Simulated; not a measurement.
# TaN/AlN/NbN: conductance against the thickness of the layer, part 6 of 7

Wanted: T(E), the conductance and its decay constant for TaN/AlN/NbN. The lower electrode is TaN rock salt(111), the upper one NbN rock salt(111); the barrier is AlN zinc blende(111) (whole bilayers). In the first transport cell, after relaxation, the nearest pair of electrode and barrier is Ta–N at 2.07 Å, along the normal, at the lower face and N–Al at 1.89 Å, along the normal, at the upper one. All share a net of side 3.118 Å, which strains the lower electrode by -0.2 %, the upper one by -0.2 % and the barrier by +0.2 %, against typed lattice constants near PBE's. The first steps treat the bulk electrodes alone.

PBE DFT, plane waves, PAW files (the session's first sound run).

So far, transmission at the Fermi level (a spin, zone mean): step 5 (T(E) of the junction) 0.00246; step 7 (conductance, 36 atoms) 0.00226; step 8 (conductance on a fine mesh, atomic planes in the barrier 8, gap between the …) 5.5e-4; step 9 (conductance, atomic planes in the barrier 12, gap between the electrodes 17.23 Å) 1.3e-5; step 10 (conductance on a fine mesh, atomic planes in the barrier 14, gap between the …) 2.6e-6.

## (12) Conductance on a fine mesh, atomic planes in the barrier 18, gap between the electrodes 24.85 Å

Level of this step: PBE DFT, plane waves, PAW files; ballistic transmission by layer matching between semi-infinite leads.

System of this step: TaN/AlN/NbN. The cell holds 48 atoms: 8 Ta, 24 N, 9 Al and 7 Nb. Cell: a = 3.118 Å, b = 3.118 Å, c = 74.584 Å, α = 90.0°, β = 90.0°, γ = 120.0°. Regions: left electrode, 15 atoms (8 Ta and 7 N); barrier, 18 atoms (9 N and 9 Al); right electrode, 15 atoms (8 N and 7 Nb). Vacuum lies along c.

Barrier layers are added or taken out in the middle, and the relaxed faces stay.

The input, input.yaml:

```yaml
crystal:
  lattice:
    - [3.118, 0.0, 0.0]
    - [-1.559, 2.700267209, 0.0]
    - [0.0, 0.0, 74.5835624146]
  atoms:
    - { symbol: Ta, position: [0.33333333, 0.66666667, 0.0938544603] }
    - { symbol: "N", position: [0.66666667, 0.33333333, 0.1109740543] }
    - { symbol: Ta, position: [0.0, 0.0, 0.1280936482] }
    - { symbol: "N", position: [0.33333333, 0.66666667, 0.1452132421] }
    - { symbol: Ta, position: [0.66666667, 0.33333333, 0.162332836] }
    - { symbol: "N", position: [0.0, 0.0, 0.17945243] }
    - { symbol: Ta, position: [0.33333333, 0.66666667, 0.1965720239] }
    - { symbol: "N", position: [0.66666667, 0.33333333, 0.2136916178] }
    - { symbol: Ta, position: [0.0, 0.0, 0.2308112117] }
    - { symbol: "N", position: [0.33333333, 0.66666667, 0.2479308057] }
    - { symbol: Ta, position: [0.66666667, 0.33333333, 0.2650503996] }
    - { symbol: "N", position: [0.0, 0.0, 0.2821699935] }
    - { symbol: Ta, position: [0.33333333, 0.66666667, 0.2992895874] }
    - { symbol: "N", position: [0.66666667, 0.33333333, 0.3164091814] }
    - { symbol: Ta, position: [0.0, 0.0, 0.3345965481] }
    - { symbol: "N", position: [0.0, 0.0, 0.3623635164] }
    - { symbol: Al, position: [0.33333333, 0.66666667, 0.3701212011] }
    - { symbol: "N", position: [0.33333333, 0.66666667, 0.3957942389] }
    - { symbol: Al, position: [0.66666667, 0.33333333, 0.4042091904] }
    - { symbol: "N", position: [0.66666667, 0.33333333, 0.4298474744] }
    - { symbol: Al, position: [0.0, 0.0, 0.4382624259] }
    - { symbol: "N", position: [0.0, 0.0, 0.4639007099] }
    - { symbol: Al, position: [0.33333333, 0.66666667, 0.4723156614] }
    - { symbol: "N", position: [0.33333333, 0.66666667, 0.4979539454] }
    - { symbol: Al, position: [0.66666667, 0.33333333, 0.5063688969] }
    - { symbol: "N", position: [0.66666667, 0.33333333, 0.5320071809] }
    - { symbol: Al, position: [0.0, 0.0, 0.5404221324] }
    - { symbol: "N", position: [0.0, 0.0, 0.5660604165] }
    - { symbol: Al, position: [0.33333333, 0.66666667, 0.5744753679] }
    - { symbol: "N", position: [0.33333333, 0.66666667, 0.600113652] }
    - { symbol: Al, position: [0.66666667, 0.33333333, 0.6085286035] }
    - { symbol: "N", position: [0.66666667, 0.33333333, 0.6341668875] }
    - { symbol: Al, position: [0.0, 0.0, 0.6424870095] }
    - { symbol: "N", position: [0.0, 0.0, 0.6678286349] }
    - { symbol: Nb, position: [0.33333333, 0.66666667, 0.6830876349] }
    - { symbol: "N", position: [0.66666667, 0.33333333, 0.7002459352] }
    - { symbol: Nb, position: [0.0, 0.0, 0.7174042356] }
    - { symbol: "N", position: [0.33333333, 0.66666667, 0.734562536] }
    - { symbol: Nb, position: [0.66666667, 0.33333333, 0.7517208363] }
    - { symbol: "N", position: [0.0, 0.0, 0.7688791367] }
    - { symbol: Nb, position: [0.33333333, 0.66666667, 0.7860374371] }
    - { symbol: "N", position: [0.66666667, 0.33333333, 0.8031957375] }
    - { symbol: Nb, position: [0.0, 0.0, 0.8203540378] }
    - { symbol: "N", position: [0.33333333, 0.66666667, 0.8375123382] }
    - { symbol: Nb, position: [0.66666667, 0.33333333, 0.8546706386] }
    - { symbol: "N", position: [0.0, 0.0, 0.8718289389] }
    - { symbol: Nb, position: [0.33333333, 0.66666667, 0.8889872393] }
    - { symbol: "N", position: [0.66666667, 0.33333333, 0.9061455397] }
kpoints:
  mp_grid: { grid: [12, 12, 1] }
scf:
  occupations: { method: fermi_dirac, width: 0.1 }
  max_iter: 150
hamiltonian:
  xc: pbe
output:
  transmission:
    kmesh: [30, 30]
    e_range: [-0.26, 0.27]
    de: 0.0375
    leads: [[6, 8], [40, 42]]
```

Started as:

```sh
$ dft run input.yaml --threads 4 --pin off --max-ram 12288MiB --backend cpu --events-out ev --progress --plain --runs-dir out
```

Numbers of over 12 decimals in the logs are rounded to 6 here.

Log:

```text
[...]
Crystal: 48 atoms, lattice volume = 627.951 Å³
Basis set: ecut = 420 eV, 12177 PW (Γ)
Bands: 219, of which v1, the nominal top of the filled ones, is band 171 counted from 1 (170 counted from 0)
Symmetry: 6 space group operations
[...]
k-points: 19 of 144 (time reversal used)
[...]
channels       : 1.833333e0 a spin
[...]
slowest decay  : 0.0274 /Å at (0.3333, 0.3333)
[...]
filled         : 23.7 meV under the level at which it is neutral
    channels       : 1.802222e0 a spin
[...]
slowest decay  : 0.0061 /Å at (0.2667, 0.1667)
  junction   : crystal 0 to crystal 1, 17.09 to 58.75 Å
    transmission   : 8.581456e-8 a spin
[...]
resistance     : 1.0002e4 Ω µm² beyond half of each lead's own
[key lines of the parts left out:]
SCF converged after 13 iterations
Free energy (F): -125425.155507 eV
Fermi energy:    12.248740 eV
```

The job ended after 6.3 min (4 threads of Intel Xeon Platinum 8259CL at 2.50GHz (Skylake/Cascade Lake), shared host; peak memory 3.9 GiB).

One spin. Transmission, zone mean against energy, zero at the Fermi level:

```csv
energy (eV),"transmission, zone mean"
-0.260,1.3e-8
-0.223,1.5e-8
-0.185,1.7e-8
-0.147,2.2e-8
-0.110,2.9e-8
-0.072,3.9e-8
-0.035,5.5e-8
0.003,8.6e-8
0.040,1.5e-7
0.077,2.8e-7
0.115,5.1e-7
0.152,5.1e-7
0.190,2.8e-7
0.228,1.7e-7
0.265,1.3e-7
```

G = 1.0e8 S/m² (1/G = 10002 Ω µm²), 0.20 times the step before of this kind. The largest error estimate is 126 %, from the leads' potential steps. In the worse lead the potential repeats within 63 meV, which the program flags as too much for a lead, so G carries that doubt.

## (13) Side by side

Times are for 4 threads of Intel Xeon Platinum 8259CL at 2.50GHz (Skylake/Cascade Lake), shared host. The runs compared:

```csv
no.,gap between the electrodes (Å),junction conductance (S/m²),resistance-area product beyond the leads (Ω um²),time,memory (GiB)
1,7.08,2.95e13,0.03334,3.4 min,2.6
2,9.61,2.29e12,0.4365,3.5 min,2.8
3,12.15,5.76e11,1.736,3.8 min,2.9
4,17.23,1.49e10,67.29,5 min,3.3
5,19.77,2.83e9,353.3,5.7 min,3.5
6,22.31,4.96e8,2017,6.5 min,3.7
7,24.85,99981000,10002,6.3 min,3.9
```

The runs together. The transmission, zone mean by energy, zero at the Fermi level:

```csv
energy (eV),7.08,9.61,12.15,19.77,22.31,24.85
-0.260,0.0156,0.00117,1.2e-4,4.3e-7,6.7e-8,1.3e-8
-0.223,0.0168,0.00132,1.4e-4,5.0e-7,7.6e-8,1.5e-8
-0.185,0.0187,0.00143,1.6e-4,6.1e-7,8.9e-8,1.7e-8
-0.147,0.0209,0.00153,2.0e-4,7.8e-7,1.1e-7,2.2e-8
-0.110,0.0231,0.00166,2.5e-4,1.0e-6,1.4e-7,2.9e-8
-0.072,0.0251,0.00184,3.2e-4,1.3e-6,1.9e-7,3.9e-8
-0.035,0.0268,0.00191,4.1e-4,1.8e-6,2.7e-7,5.5e-8
0.003,0.0298,0.00226,5.5e-4,2.6e-6,4.2e-7,8.6e-8
0.040,0.0377,0.00302,8.3e-4,4.2e-6,7.5e-7,1.5e-7
0.077,0.0474,0.00408,0.00129,7.1e-6,1.4e-6,2.8e-7
0.115,0.0553,0.00543,0.00195,1.2e-5,2.6e-6,5.1e-7
0.152,0.0570,0.00493,0.00172,1.1e-5,2.6e-6,5.1e-7
0.190,0.0393,0.00285,8.9e-4,6.0e-6,1.4e-6,2.8e-7
0.228,0.0250,0.00188,5.2e-4,3.6e-6,8.3e-7,1.7e-7
0.265,0.0180,0.00146,3.6e-4,2.6e-6,5.9e-7,1.3e-7
```

## (14) Fit against thickness

This step: Fit of the logarithm of the conductance against the barrier's thickness, from PBE DFT, plane waves, PAW files.

No new run: the logarithm is fitted against the thickness.

Numbers from this step:

* decay constant of the conductance: 0.69 Å⁻¹
* r.m.s. misfit of ln G: 0.23

From the end points alone, β = ln(2.95e+13 / 1e+08) / 17.77 Å = 12.59 / 17.77 Å = 0.71 Å⁻¹. One end point carries an error estimate of 126 %; a factor of 2.3 on it would move β by 0.05 Å⁻¹.

## (15) The same cell, other settings, 36 atoms

This step: PBE DFT, plane waves, PAW files; ballistic transmission by layer matching between semi-infinite leads; changed: scf.occupations.method = "methfessel_paxton", scf.occupations.width = 0.15, hamiltonian.dispersion = "d3bj".

System of this step: TaN/AlN/NbN. The cell holds 36 atoms: 8 Ta, 18 N, 3 Al and 7 Nb. Cell: a = 3.118 Å, b = 3.118 Å, c = 59.345 Å, α = 90.0°, β = 90.0°, γ = 120.0°. Regions: left electrode, 15 atoms (8 Ta and 7 N); barrier, 6 atoms (3 N and 3 Al); right electrode, 15 atoms (8 N and 7 Nb). Vacuum lies along c.

This run repeats an earlier one, its twin (the spectrum run, 6 atomic planes between the electrodes), with three settings changed (scf.occupations.method, scf.occupations.width, hamiltonian.dispersion; files written aside). It is meant to test how much rests on the smearing and that a pairwise dispersion term, which adds to the energy and not to the potential, leaves the transmission of fixed atoms as it is. Where the input is shown as a difference, that is against the step before, not the twin.

The input, input.yaml:

```yaml
crystal:
  lattice:
    - [3.118, 0.0, 0.0]
    - [-1.559, 2.700267209, 0.0]
    - [0.0, 0.0, 59.3446927177]
  atoms:
    - { symbol: Ta, position: [0.33333333, 0.66666667, 0.1179549456] }
    - { symbol: "N", position: [0.66666667, 0.33333333, 0.1394706068] }
    - { symbol: Ta, position: [0.0, 0.0, 0.160986268] }
    - { symbol: "N", position: [0.33333333, 0.66666667, 0.1825019292] }
    - { symbol: Ta, position: [0.66666667, 0.33333333, 0.2040175903] }
    - { symbol: "N", position: [0.0, 0.0, 0.2255332515] }
    - { symbol: Ta, position: [0.33333333, 0.66666667, 0.2470489127] }
    - { symbol: "N", position: [0.66666667, 0.33333333, 0.2685645739] }
    - { symbol: Ta, position: [0.0, 0.0, 0.2900802351] }
    - { symbol: "N", position: [0.33333333, 0.66666667, 0.3115958963] }
    - { symbol: Ta, position: [0.66666667, 0.33333333, 0.3331115575] }
    - { symbol: "N", position: [0.0, 0.0, 0.3546272187] }
    - { symbol: Ta, position: [0.33333333, 0.66666667, 0.3761428799] }
    - { symbol: "N", position: [0.66666667, 0.33333333, 0.3976585411] }
    - { symbol: Ta, position: [0.0, 0.0, 0.4205161639] }
    - { symbol: "N", position: [0.0, 0.0, 0.4554132932] }
    - { symbol: Al, position: [0.33333333, 0.66666667, 0.4651630405] }
    - { symbol: "N", position: [0.33333333, 0.66666667, 0.4974285478] }
    - { symbol: Al, position: [0.66666667, 0.33333333, 0.5080043387] }
    - { symbol: "N", position: [0.66666667, 0.33333333, 0.540226168] }
    - { symbol: Al, position: [0.0, 0.0, 0.5506827786] }
    - { symbol: "N", position: [0.0, 0.0, 0.5825317715] }
    - { symbol: Nb, position: [0.33333333, 0.66666667, 0.6017090647] }
    - { symbol: "N", position: [0.66666667, 0.33333333, 0.6232733716] }
    - { symbol: Nb, position: [0.0, 0.0, 0.6448376785] }
    - { symbol: "N", position: [0.33333333, 0.66666667, 0.6664019854] }
    - { symbol: Nb, position: [0.66666667, 0.33333333, 0.6879662923] }
    - { symbol: "N", position: [0.0, 0.0, 0.7095305992] }
    - { symbol: Nb, position: [0.33333333, 0.66666667, 0.7310949061] }
    - { symbol: "N", position: [0.66666667, 0.33333333, 0.752659213] }
    - { symbol: Nb, position: [0.0, 0.0, 0.7742235199] }
    - { symbol: "N", position: [0.33333333, 0.66666667, 0.7957878268] }
    - { symbol: Nb, position: [0.66666667, 0.33333333, 0.8173521337] }
    - { symbol: "N", position: [0.0, 0.0, 0.8389164406] }
    - { symbol: Nb, position: [0.33333333, 0.66666667, 0.8604807475] }
    - { symbol: "N", position: [0.66666667, 0.33333333, 0.8820450544] }
kpoints:
  mp_grid: { grid: [12, 12, 1] }
scf:
  occupations: { method: methfessel_paxton, width: 0.15 }
  max_iter: 150
hamiltonian:
  xc: pbe
  dispersion: d3bj
output:
  transmission:
    kmesh: [12, 12]
    e_range: [-3, 3]
    de: 0.1
    leads: [[6, 8], [28, 30]]
  dos: { projected: true, e_range: [-6, 5], de: 0.05 }
  write_potential: true
  write_density: true
  volumetric_format: npy
```

Log:

```text
[...]
Crystal: 36 atoms, lattice volume = 499.649 Å³
Basis set: ecut = 420 eV, 9691 PW (Γ)
Bands: 183, of which v1, the nominal top of the filled ones, is band 147 counted from 1 (146 counted from 0)
Symmetry: 6 space group operations
[...]
k-points: 19 of 144 (time reversal used)
[...]
SCF iter   1: F=—  HF=-119895.928568 eV  |F-HF|=—  |Δ(HF+E_count)|=         —  Δρ=2.10e-2  dr2=5.60e2  ethr=1.77e-3  ⟨swp⟩=7.5  Hψ=16329  notcnv=0
[...]
SCF iter  12: F=-119894.528674 eV  HF=-119894.528674 eV  |F-HF|=3.60e-8  |Δ(HF+E_count)|=   3.40e-8  S|Δr|=    0.00e0  Δρ=1.58e-6  dr2=4.07e-8  ethr=3.40e-11  ⟨swp⟩=14.3  Hψ=14967  notcnv=0
SCF 1 converged in 12 iterations: F = -119894.528674 eV  dr2 = 4.07e-8
[...]
transmission: 108 of 1045 steps passed
transmission: 210 of 1045 steps passed
[...]
transmission: 1045 of 1045 steps passed
[...]
SCF converged after 12 iterations
Stability not checked: this state was not tested for a lower state beside it, because cold or Methfessel-Paxton smearing, or corrected tetrahedra, fill the levels in a way that the test cannot read (fill_not_monotonic; see scf.lower_state_search)
Free energy (F): -119894.528674 eV
[...]
Internal energy: -119894.517844 eV  (E = F + TS)
E sigma→0 (E₀):  -119894.525966 eV
Entropy (-TS):   -0.010830 eV (-0.301 meV/atom)
Fermi energy:    13.154598 eV
[...]
--- Band table (eV; the first three rows and the last of 19) ---
  k-point 0: bands = [... 143 lower, 11.9449, 11.9449, 12.1005, 12.1531, 12.1541, 12.1541, 12.4262, 12.4262, ... 32 higher]
  k-point 1: bands = [... 143 lower, 11.9701, 12.1685, 12.2164, 12.3401, 12.3606, 12.4323, 12.4447, 12.6186, ... 32 higher]
  k-point 2: bands = [... 143 lower, 12.2744, 12.3516, 12.3787, 12.5488, 12.6434, 12.8487, 12.8734, 12.9516, ... 32 higher]
  k-point 18: bands = [... 143 lower, 12.9121, 12.9861, 13.1391, 13.2085, 13.2868, 13.6187, 13.6667, 13.6837, ... 32 higher]
--- Transmission ---
  basis      : 73 plane waves across, 55 finite elements along
  points     : 19, standing for a mesh of 12 x 12
[...]
channels       : 1.875000e0 a spin
[...]
slowest decay  : 0.0288 /Å at (0.3333, 0.3333)
[...]
channels       : 1.847222e0 a spin
[...]
slowest decay  : 0.0323 /Å at (0.3333, 0.3333)
  junction   : crystal 0 to crystal 1, 17.09 to 43.26 Å
    transmission   : 3.256646e-3 a spin
[...]
```

Elapsed: 3.2 min, on 4 threads; peak memory 3.2 GiB; 13 min of CPU time.

Numbers from this step:

| Quantity | Value |
| --- | --- |
| free energy | -119894.5287 eV |
| Fermi energy | 13.15 eV |
| transmission at the Fermi level (a spin, zone mean) | 0.003257 |
| channels of the lower lead | 1.875 |
| channels of the upper lead | 1.847 |
| potential step in the lower lead | 17.8 meV |
| potential step in the upper lead | 28.2 meV |

One spin. The transmission, zone mean by energy, zero at the Fermi level:

```csv
energy (eV),"transmission, zone mean"
-3.00,0.113
-2.80,0.0904
-2.60,0.0182
-2.40,0.00695
-2.20,0.00397
-2.00,0.00266
-1.80,0.00160
-1.60,0.00117
-1.30,9.2e-4
-1.10,6.4e-4
-0.90,5.1e-4
-0.70,6.2e-4
-0.50,8.6e-4
-0.30,0.00140
-0.10,0.00143
0.00,0.00326
0.10,0.00537
0.30,0.00101
0.50,8.4e-4
0.70,5.9e-4
0.90,7.9e-4
1.10,6.8e-4
1.30,9.6e-4
1.60,0.00181
1.80,0.00157
2.00,0.00202
2.20,0.00318
2.40,0.0116
2.60,0.0923
2.80,0.0354
3.00,0.0210
```

One spin. Open channels, zone mean against energy, zero at the Fermi level:

```csv
energy (eV),lower lead,upper lead
-3.00,0.729,0.396
-2.80,0.729,0.562
-2.60,0.729,0.729
-2.40,0.938,0.729
-2.20,0.938,0.854
-2.00,1.12,0.938
-1.80,1.25,1.04
-1.60,1.33,1.21
-1.30,1.38,1.33
-1.10,1.54,1.33
-0.90,1.58,1.46
-0.70,1.67,1.54
-0.50,1.71,1.62
-0.30,1.88,1.88
-0.10,1.88,1.97
0.00,1.88,1.85
0.10,1.89,1.93
0.30,1.85,1.89
0.50,1.76,2.06
0.70,2.22,2.10
0.90,2.39,2.43
1.10,2.47,2.26
1.30,2.60,2.64
1.60,2.77,2.69
1.80,3.15,2.44
2.00,3.15,2.24
2.20,2.75,1.87
2.40,2.71,1.53
2.60,2.17,1.49
2.80,2.21,0.910
3.00,2.21,1.33
```

Transmission over k1 and k2. At 0.0000 eV from the Fermi level.

Ten even steps from '_' (0.00 × 1e-2) to '@' (1.98 × 1e-2):
```
--@@..____..@@--**....**
::..__________..::..__..
____________________....
::__________________::**
--..________________..--
==@@________..________@@
----..________________..
::**::__________________
__....__________________
::..__..::..__________..
--**....**--@@..____..@@
==--::__::--==--::__::--
```
Columns: k1 (b1) from -0.5 to 0.417; rows upwards: k2 (b2) from -0.5 to 0.417.

Open channels of the lower lead over k1 and k2. At 0.0000 eV from the Fermi level.

Ten even steps from '_' (0.00) to '@' (3.00):
```
----********------****--
--**--**--**--**--**__**
******@@@@@@@@**********
--**--@@@@@@@@@@--**----
--****@@@@@@@@@@@@****--
------@@@@@@@@@@@@@@----
----****@@@@@@@@@@@@****
------**--@@@@@@@@@@--**
************@@@@@@@@****
--**__**--**--**--**--**
----****------********--
------**----------**----
```
Columns: k1 (b1) from -0.5 to 0.417; rows upwards: k2 (b2) from -0.5 to 0.417.

Open channels of the upper lead over k1 and k2. At 0.0000 eV from the Fermi level.

Values, 12 rows by 12 columns:
```
1.00 1.00 2.00 1.00 1.00 2.00 1.00 1.00 1.00 2.00 2.00 1.00
1.00 2.00 1.00 2.00 1.00 2.00 1.00 2.00 1.00 2.00 0.00 2.00
2.00 1.00 2.00 3.00 3.00 3.00 3.00 2.00 1.00 2.00 2.00 2.00
1.00 1.00 1.00 3.00 3.00 3.00 3.00 3.00 1.00 1.00 1.00 1.00
1.00 2.00 2.00 3.00 3.00 4.00 4.00 3.00 3.00 2.00 2.00 1.00
1.00 1.00 1.00 3.00 3.00 4.00 5.00 4.00 3.00 3.00 1.00 1.00
1.00 1.00 2.00 2.00 3.00 3.00 4.00 4.00 3.00 3.00 2.00 2.00
1.00 1.00 1.00 1.00 1.00 3.00 3.00 3.00 3.00 3.00 1.00 1.00
2.00 2.00 2.00 2.00 1.00 2.00 3.00 3.00 3.00 3.00 2.00 1.00
1.00 2.00 0.00 2.00 1.00 2.00 1.00 2.00 1.00 2.00 1.00 2.00
1.00 1.00 2.00 2.00 1.00 1.00 1.00 2.00 1.00 1.00 2.00 1.00
1.00 1.00 1.00 2.00 1.00 1.00 1.00 1.00 1.00 2.00 1.00 1.00
```
Columns: k1 (b1) from -0.5 to 0.417; rows upwards: k2 (b2) from -0.5 to 0.417.

Projected DOS an atom over height of the atomic layer and energy from the Fermi level. Layers: Ta N Ta N Ta N Ta N Ta N Ta N Ta N Ta N Al N Al N Al N Nb N Nb N Nb N Nb N Nb N Nb N Nb N; projections on atoms miss part of the total, and the computed bands can run out at the top of the range; a column is the mean of 3 neighbouring layers, the last of those left over.

Values in states/eV, 22 rows by 12 columns, each cell a mean:
```
1.12 0.65 1.07 0.66 1.02 0.05 0.05 0.78 1.12 0.70 1.13 0.62
1.27 0.80 1.30 0.77 0.83 0.03 0.02 0.79 1.48 0.96 1.48 0.69
1.02 0.47 0.87 0.56 0.75 0.02 0.02 0.62 1.20 0.73 1.15 0.62
0.84 0.46 0.67 0.48 0.63 0.02 0.01 0.53 0.96 0.52 0.84 0.48
0.79 0.38 0.65 0.37 0.65 0.03 0.01 0.50 0.74 0.55 0.71 0.42
0.58 0.29 0.46 0.30 0.57 0.05 0.01 0.37 0.52 0.34 0.57 0.29
0.59 0.31 0.49 0.30 0.64 0.08 0.02 0.40 0.58 0.39 0.64 0.34
0.76 0.31 0.45 0.31 0.63 0.07 0.01 0.23 0.48 0.33 0.49 0.21
0.75 0.30 0.41 0.26 0.41 0.04 0.01 0.24 0.43 0.27 0.44 0.29
0.51 0.27 0.37 0.26 0.44 0.04 0.01 0.16 0.41 0.27 0.35 0.53
0.52 0.19 0.31 0.23 0.36 0.04 0.01 0.14 0.34 0.23 0.31 1.04
0.44 0.21 0.32 0.21 0.33 0.06 0.03 0.12 0.29 0.22 0.32 0.85
0.31 0.14 0.23 0.14 0.31 0.35 0.37 0.15 0.20 0.18 0.23 0.70
0.27 0.14 0.18 0.14 0.29 0.81 0.71 0.39 0.15 0.13 0.15 0.45
0.19 0.15 0.18 0.14 0.22 0.99 0.63 0.98 0.18 0.09 0.08 0.24
0.10 0.08 0.08 0.08 0.20 1.05 0.67 0.63 0.10 0.11 0.18 0.93
0.09 0.10 0.10 0.09 0.15 0.88 0.61 0.48 0.09 0.09 0.07 0.12
0.02 0.05 0.05 0.06 0.14 0.68 0.43 0.56 0.16 0.26 0.14 0.06
0.05 0.13 0.12 0.15 0.16 0.57 0.33 0.47 0.26 0.36 0.28 0.16
0.15 0.29 0.22 0.30 0.31 0.55 0.27 0.50 0.49 0.55 0.54 0.36
0.33 0.48 0.34 0.47 0.56 0.47 0.29 0.72 0.66 0.69 0.65 0.65
0.56 0.59 0.50 0.54 0.61 0.37 0.25 1.12 1.36 1.78 1.33 1.03
```
Columns: height of the atomic layer (Å) from 8.28 to 51.1 (not evenly spaced); rows upwards: energy from the Fermi level (eV) from -6 to 2.35.

The transmission at the Fermi level, both spins, is 0.00651 against 0.00493 in the twin: a change of +32 %.

[end of part 6 of 7]

[Logs are printed without paths, hosts, clocks, repeated set-up lines and the standing remarks that a program may print on its own settings, such as how far it seeks lower states.]

[Hosts, paths, dates, database ids (printed as entryN), source tags and the programs' standing remarks are cut or masked in the printed files.]
